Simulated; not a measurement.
Computed results, one entry a study.

## Rock-salt NbC, an end member of the NbC–TaC series (64 atoms): cheaper and dearer calculations compared

The cell holds 64 atoms: 32 Nb and 32 C. Its edges and angles: a = 8.940 Å, b = 8.940 Å, c = 8.940 Å, α = 90.0°, β = 90.0°, γ = 90.0°. It derives from NbC (rock-salt), repeated 2×2×2. rock-salt NbC, 2 x 2 x 2 conventional cells, 0 of 32 Nb sites given to Ta at random (x = 0.000), lattice by Vegard's rule (a = 4.47 A); every coordinate displaced by a Gaussian of 0.05 A.

| Property | Result |
| --- | --- |
| method | Kohn-Sham DFT, PBE, PAW (set soft_2), plane waves (and 4 further levels or steps) |
| program | unnamed code |
| settings of one run | cutoff 420 eV, 2×2×2 k-mesh, Gaussian occupations, smearing width 0.05 eV |
| cost | 5 runs, 12 min in all on 4 threads of Arm Neoverse V2, shared host (the runs of this entry) |
| notes | The geometry was built by rule, was displaced at random and isn’t relaxed at this level: its force components are 0.70 eV/Å r.m.s. |
| free energy per atom | -2402.0956 eV/atom |
| density | 7.803 g/cm³ |
| pressure | 5.492 GPa |
| r.m.s. force component | 0.7019 eV/Å |
| wall time of the 5 DFT runs | 12 min |

Changes of model move the forces as follows: norm-conserving potentials (1116 eV) (0.15 %), dispersion D3(BJ)+ATM (0.17 %), functional revPBE (0.75 %) and functional RPBE (1.00 %). No finished run tests a higher cutoff or a denser k-mesh on its own, so convergence there is open, and in a cell without a clear gap sampling can be the largest error. 19 levels are partly filled, by over 2 % (on the run's k-points): at this level the cell shows no clear gap.

[Hosts, paths, dates, database ids (printed as entryN), source tags and the programs' standing remarks are cut or masked in the printed files.]
